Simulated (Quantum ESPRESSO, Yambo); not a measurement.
# A GW chain in Yambo: MoS2 (2H monolayer), part 3 of 3

How does a plane-wave GW calculation on MoS2 (2H monolayer) run from the first input to the gap?

Quantum ESPRESSO 7.5 and Yambo 5.3.0; PBE and many-body steps on it, plane waves. Known limits of the many-body steps: not at the basis limit; no spin-orbit coupling.

So far. Step 3 (Bands along the symmetry lines): The gap is 1.657 eV, as in the run before at this level. Step 4 (Empty states on the mesh, 6×6×1 mesh, 89 bands): On this mesh the gap is 1.657 eV.

### 6. Screening and self-energy, 6×6×1 mesh, 89 bands, screening to 129.3 eV

G0W0 replaces the xc potential by the self-energy, built once from these orbitals. Only a window of levels is corrected, while the sums run over the empty bands that the input names.

This step: G0W0 on PBE, plane waves, norm-conserving pseudopotentials.

The input, gw1.in:

```
HF_and_locXC
gw0
dyson
ppa
em1d
rim_cut
rim_w
RandQpts= 3000000
RandGvec= 100 RL
CUTGeo= "slab z"
RandGvecW= 9 RL
EXXRLvcs= 72 Ry
VXCRLvcs= 288 Ry
Chimod= "HARTREE"
% BndsRnXp
 1 | 89 |
%
NGsBlkXp= 9.5 Ry
% LongDrXp
 1 | 1 | 0 |
%
% GbndRnge
 1 | 89 |
%
DysSolver= "n"
ExtendOut
PPAPntXp= 27.21138 eV
% QPkrange
 1 | 1 | 12 | 15 |
 7 | 7 | 12 | 15 |
%
```

Launch:

```sh
> OMP_NUM_THREADS=1 mpirun -n 4 yambo -F gw1.in -J gw1 -C gw1 > gw1.log
```

Log:

```text
 Yambo, version 5.3.0

 [02] CORE Variables Setup
 =========================

  [... cell, symmetries and grids as in the set-up ...]

  [02.05] Energies & Occupations
  ==============================

  [X] === General ===
  [X] Electronic Temperature                        :  0.000000  0.000000 [eV K]
  [X] Bosonic    Temperature                        :  0.000000  0.000000 [eV K]
  [X] Finite Temperature mode                       : no
  [X] El. density                                   :  0.18495E+24 [cm-3]
  [X] Fermi Level                                   :  0.265295 [eV]

  [X] === Gaps and Widths ===
  [X] Conduction Band Min                           :  1.657368 [eV]
  [X] Valence Band Max                              :  0.000000 [eV]
  [X] Filled Bands                                  :  13
  [X] Empty Bands                                   :   14   89
  [X] Direct Gap                                    :  1.675666 [eV]
  [X] Direct Gap localized at k                     :   7
  [X] Indirect Gap                                  :  1.657368 [eV]
  [X] Indirect Gap between kpts                     :   1   7
  [X] Last valence band width                       :  0.962486 [eV]
  [X] 1st conduction band width                     :  1.095029 [eV]

 [03] Transferred momenta grid and indexing
 ==========================================

 IBZ Q-points                                      :   7
 BZ  Q-points                                      :   36

 K/Q-points units:
 rlu = crystal or reduced units; cc = cartesian coordinates; iku = interal k-units

 Q [1]          [rlu]:  0.000000  0.000000  0.000000
 Q [2]          [rlu]:  0.21255E-16  0.16667       0.0000
 Q [3]          [rlu]:  0.42510E-16  0.33333       0.0000
 Q [4]          [rlu]: -0.63764E-16 -0.50000       0.0000
 Q [5]          [rlu]:  0.166667  0.166667  0.000000
 Q [6]          [rlu]:  0.166667  0.333333  0.000000
 Q [7]          [rlu]:  0.333333  0.333333  0.000000

 [04] Coloumb potential Random Integration (RIM)
 ===============================================

 Performing RIM of v_slab

  [04.01] RIM initialization
  ==========================

  * Diagonal components only detected *

  8 x (sBL volume)        :  0.058105 [a.u.]
  sBZ random points       :  3000000
  Points outside the sBZ  :  24000829
  RL volume               :  0.261471 [a.u.]
  Integrated volume       :  0.261462 [a.u.]

  [04.02] RIM integrals
  =====================

  Gamma point sphere radius             :  0.047170 [a.u.]
  Points outside the sphere             :  2398884
  [Int_sBZ(q=0) 1/q^2]*(Vol_sBZ)^(-1/3) =:  7.613554
                                 should be <:  7.795600

  Summary of Coulomb integrals for non-metallic bands |Q|[au] RIM/Bare

  Q [1] 0.100000E-4 0.976648 * Q [2] 0.200893 1.066529
  Q [5] 0.347957 1.040626 * Q [3] 0.401786 1.032674
  Q [6] 0.531513 1.019833 * Q [4] 0.602679 1.015592
  Q [7] 0.695914 1.011635
  Non-periodic chartesian directions : none
  Optical renormalization            :  30.23562 [au]
  Polarizability dimension           : length

 [05] Coloumb potential CutOffslab
 =================================

 Cut directionsZ
 Slab Cutoff:Z
 Symmetry test passed : yes

 [06] Dipoles
 ============

  [06.01] Setup: observables and procedures
  =========================================

  [WARNING] [x,Vnl] slows the Dipoles computation. To neglect it rename the ns.kb_pp file

 [07] Dynamic Dielectric Matrix (PPA)
 ====================================

 [WR./gw1//ndb.pp]---------------------------------------------------------------
  Brillouin Zone Q/K grids (IBZ/BZ)                :    7   36    7   36
  RL vectors                                       :  12105 [WF]
  Coulomb cutoff potential                         : slab z
  Electronic Temperature                           :  0.000000 [K]
  Bosonic    Temperature                           :  0.000000 [K]
  PPA    diel. fun.  energies                      : Perdew, Burke & Ernzerhof(X)+Perdew, Burke & Ernzerhof(C)
  wavefunctions                                    : Perdew, Burke & Ernzerhof(X)+Perdew, Burke & Ernzerhof(C)
  Global Gauge                                     : length
  X matrix size                                    :   469
  X band range                                     :    1   89
  X e/h energy range                               : -1.000000 -1.000000 [eV]
  X Time ordering                                  : R
  X Hxc Kernel                                     : HARTREE
  X Drude frequency                                :  0.000000  0.000000
  X poles                                          :  100.0000 [o/o]
  RL vectors in the sum                            :  12105
  [r,Vnl] included                                 : yes
  Field direction                                  :  0.707107E-5  0.707107E-5   0.00000
  BZ energy Double Grid                            : no
  BZ energy DbGd points                            : 0
  BZ Q point size factor                           : -1.000000
  X Optical Averaged directions                    : none

 [08] Local Exchange-Correlation + Non-Local Fock
 ================================================

 [VXC] Plane waves :   78259
 [EXS] Plane waves :   9759

 QP @ state[ 1 ] K range:  1  1
 QP @ state[ 1 ] b range:  12  15
 QP @ state[ 2 ] K range:   7   7
 QP @ state[ 2 ] b range:  12  15

 [xc] Functional : Perdew, Burke & Ernzerhof(X)+Perdew, Burke & Ernzerhof(C)
 [xc] LIBXC used to calculate xc functional
  PP Number of Atomic Species                      :  2
  NLCC RL compoments                               :   78259
  PP Number of Atomic Species                      :  2
  NLCC RL compoments                               :   78259

 [xc] E_xc :  -12.42143 [Ha]
      E_xc :  -24.84286 [Ry]

  Local XC kind (lXC) : Perdew, Burke & Ernzerhof(X)+Perdew, Burke & Ernzerhof(C)
  Non-Local XC kind (nlXC) : Hartree-Fock

  Corrections @ K [1] :  [eV]
 <12|nlXC|12> = -17.83049  0.38304E-17 <12|lXC|12> = -16.07673  0.11061E-31
 <13|nlXC|13> = -16.33798  0.20587E-16 <13|lXC|13> = -15.34935 -0.75527E-15
 <14|nlXC|14> = -11.15462 -0.19488E-17 <14|lXC|14> = -15.61705  0.75527E-15
 <15|nlXC|15> = -11.15461 -0.27365E-17 <15|lXC|15> = -15.61705  0.37763E-15

  Corrections @ K [7] :  [eV]
 <12|nlXC|12> = -17.62197  0.36190E-17 <12|lXC|12> = -14.49070  0.21925E-31
 <13|nlXC|13> = -16.85913  0.13301E-16 <13|lXC|13> = -16.36297  0.28323E-15
 <14|nlXC|14> = -13.44913  0.85344E-17 <14|lXC|14> = -17.57915  0.47204E-15
 <15|nlXC|15> = -10.37566  0.16393E-17 <15|lXC|15> = -15.33098 -0.94408E-16

  [08.01] Hartree-Fock occupations report
  =======================================

  [Hartree-Fock] === General ===
  [Hartree-Fock] Electronic Temperature             :  0.000000  0.000000 [eV K]
  [Hartree-Fock] Bosonic    Temperature             :  0.000000  0.000000 [eV K]
  [Hartree-Fock] Finite Temperature mode            : no
  [Hartree-Fock] El. density                        :  0.18495E+24 [cm-3]
  [Hartree-Fock] Fermi Level                        :  0.265295 [eV]

  [Hartree-Fock] === Gaps and Widths ===
  [Hartree-Fock] Conduction Band Min                :  1.934143 [eV]
  [Hartree-Fock] Valence Band Max                   : -0.286819 [eV]
  [Hartree-Fock] Filled Bands                       :  13
  [Hartree-Fock] Empty Bands                        :   14   89
  [Hartree-Fock] Direct Gap                         :  2.581986 [eV]
  [Hartree-Fock] Direct Gap localized at k          :  2
  [Hartree-Fock] Indirect Gap                       :  2.220963 [eV]
  [Hartree-Fock] Indirect Gap between kpts          :   2   5
  [Hartree-Fock] Last valence band width            :  0.701810 [eV]
  [Hartree-Fock] 1st conduction band width          :  5.280692 [eV]

 [09] Dyson equation: Newton solver
 ==================================

  [09.01] RIM-W interpolation
  ===========================

  [WARNING] RIM-W works only for 2D semiconductors with slab cutoff
  Found compatible q grid: 2D
  q_min[ 1 ]:  0.16667      0.49467E-11   0.0000     [rlu]
   0.166667  0.083333  0.000000 [iku]
  q_min[ 2 ]:  0.21255E-16  0.16667       0.0000     [rlu]
   0.21255E-16  0.16667       0.0000     [iku]
  G-vectors :   9
  G-vectors loaded:   65
  Number of interpolated frequencies:  2

  Evaluating coefficients q = 0
  Evaluating coefficients q = 0

  [09.02] RIM-W integrals
  =======================

  8 x (sBL volume)        :  0.058105 [a.u.]
  sBZ random points       :  3000000
  Points outside the sBZ  :  24000829
  RL volume               :  0.261471 [a.u.]
  Integrated volume       :  0.261462 [a.u.]

  [09.03] RIM integrals
  =====================

  Comparison between head Wc = W - v averages: < Wc > [au] RIM-W/RIM

   < -Wc [Q = 1] > 0.420788E-1 0.604165E-4 * < -Wc [Q = 2] > 0.005294 0.005078
   < -Wc [Q = 3] > 0.914153E-3 0.895638E-3 * < -Wc [Q = 4] > 0.307879E-3 0.304577E-3
   < -Wc [Q = 5] > 0.001334 0.001300 * < -Wc [Q = 6] > 0.435387E-3 0.430332E-3
   < -Wc [Q = 7] > 0.207551E-3 0.206136E-3

  Comparison between head Wc = W - v averages: < Wc > [au] RIM-W/RIM

   < -Wc [G = 1,G`=0] > 0.420788E-1 0.604165E-4 * < -Wc [G = 2,G`=0] >-0.002931 0.000000
   < -Wc [G = 3,G`=0] >-0.002931 0.000000 * < -Wc [G = 4,G`=0] > 0.518622E-4  0.00000
   < -Wc [G = 5,G`=0] > 0.518622E-4  0.00000 * < -Wc [G = 6,G`=0] > 0.166584E-3  0.00000
   < -Wc [G = 7,G`=0] > 0.166584E-3  0.00000 * < -Wc [G = 8,G`=0] >-0.394941E-4  0.00000
   < -Wc [G = 9,G`=0] >-0.394941E-4  0.00000

 [10] G0W0 (W PPA)
 =================

 [  GW  ] Bands range     :    1   89
 [GW/PPA] G damping       :  0.100000 [eV]

 QP @ state[ 1 ] K range:  1  1
 QP @ state[ 1 ] b range:  12  15
 QP @ state[ 2 ] K range:   7   7
 QP @ state[ 2 ] b range:  12  15

  Sc/G bands                                       :    1   89
  Sc/G damping                                     :  0.100000 ev
  Sc bands terminator                              : no
  Sx RL components                                 :   9759

  QP @ state[ 1 ] K range                          :  1  1
  QP @ state[ 1 ] b range                          :  12  15
  QP @ state[ 2 ] K range                          :   7   7
  QP @ state[ 2 ] b range                          :  12  15
  GF energies kind                                 : Perdew, Burke & Ernzerhof(X)+Perdew, Burke & Ernzerhof(C)
  GF WF`s kind                                     : Perdew, Burke & Ernzerhof(X)+Perdew, Burke & Ernzerhof(C)
  Xs energies kind                                 : Perdew, Burke & Ernzerhof(X)+Perdew, Burke & Ernzerhof(C)
  Xs WF`s kind                                     : Perdew, Burke & Ernzerhof(X)+Perdew, Burke & Ernzerhof(C)

 [14] Game Over & Game summary
```

This step gave:

```yaml
g0w0_gap_on_the_points_computed: 2.605 eV
starting_gap_on_the_mesh: 1.657 eV
k_of_the_valence_top: 0.3333, 0.3333, 0
k_of_the_conduction_bottom: 0.3333, 0.3333, 0
least_direct_g0w0_gap_on_the_computed_points: 2.605 eV
z_at_the_valence_top: 0.7384
z_at_the_conduction_bottom: 0.7336
```

The gap on the mesh goes from 1.66 eV to 2.61 eV, a correction of +0.95 eV.

Limits: finite bands, cutoff and mesh; no spin-orbit coupling. v1 is the top filled band, c1 the lowest empty one. The levels before and after the correction (eV, zero at the valence-band top of each column):

```
           conduction bottom  valence top
Kohn-Sham               1.66         0.00
     G0W0               2.61         0.00
```

```
                        level  energy (eV)
Kohn-Sham  (0.333 0.333 0) v2       -2.145
Kohn-Sham  (0.333 0.333 0) v1       -0.018
Kohn-Sham  (0.333 0.333 0) c1        1.657
Kohn-Sham  (0.333 0.333 0) c2        3.058
     G0W0  (0.333 0.333 0) v2       -2.659
     G0W0  (0.333 0.333 0) v1        0.000
     G0W0  (0.333 0.333 0) c1        2.605
     G0W0  (0.333 0.333 0) c2        3.932
```

### 7. Where the time went

Times are wall times on the hardware named with each run, good to a factor of about two.

```
                          step     time  memory (GiB)
                  ground state     28 s          0.44
bands along the symmetry lines     10 s          0.35
      empty states on the mesh     20 s          0.58
```

### 8. Summary of results

```json
{
 "PBE gap": "1.66 eV, indirect (only 18 meV under the direct gap)",
 "G0W0 gap on the mesh": "2.61 eV",
 "GW settings": "6×6×1 mesh, 89 bands, screening to 129.3 eV, Godby-Needs plasmon pole",
 "known limits": "not at the basis limit; no spin-orbit coupling"
}
```

In words: G0W0 moves the gap on the mesh from 1.66 eV to 2.61 eV (+0.95 eV), with Z of 0.74 and 0.73 at the edges. Only 2 of the mesh's irreducible points were corrected, so a valley elsewhere could overtake. The dearest step here is «screening and self-energy». Against experiment, by G0W0@PBE: the direct gap of 2.61 eV lies +0.44 eV from the measured 2.161 ± 0.003 eV (electronic, 4 K, encapsulated, 2019); the gap of 2.61 eV lies +0.43 eV from the measured 2.18 ± 0.005 eV (electronic, 5 K, hBN-encapsulated, 2020); the gap of 2.61 eV lies −0.14 eV from the measured 2.75 eV (electronic, 77 K, 2017); the direct gap of 2.61 eV lies +0.77 eV from the measured 1.84 eV (exciton, 300 K, 2019); the direct gap of 2.61 eV lies +0.77 eV from the measured 1.832 eV (exciton, on SiO2/Si, 2020). An exciton line or allowed optical edge lies below the quasiparticle gap by the binding energy; a forbidden edge can push the onset above it. The computed sheet is free-standing; a substrate or cover screens it further and lowers both gap and binding, while the exciton line moves little. The calculation has static nuclei and no excitons; a measured gap holds zero-point and thermal motion, which mostly lowers it. Bands and cutoff are finite, so the gap is not at the basis limit. The miss can reach some tenths of an eV and take either sign; the mesh is an error of its own. In the G0W0 run levels were corrected at 2 k points alone, so a gap called «on the mesh» is the least over those, and an edge elsewhere would be missed. The many-body steps are scalar-relativistic: spin-orbit coupling is not in them.

[Paths, hosts, dates, memory and timing lines, banners, echoed tables and standing remarks are left out of the program output.]

[Logs are printed without paths, hosts, clocks, repeated set-up lines and the standing remarks that a program may print on its own settings, such as how far it seeks lower states.]

[Runs of the session that timed out or met a known fault of the program may be left out.]

[Hosts, paths, dates, database ids (printed as entryN), source tags and the programs' standing remarks are cut or masked in the printed files.]
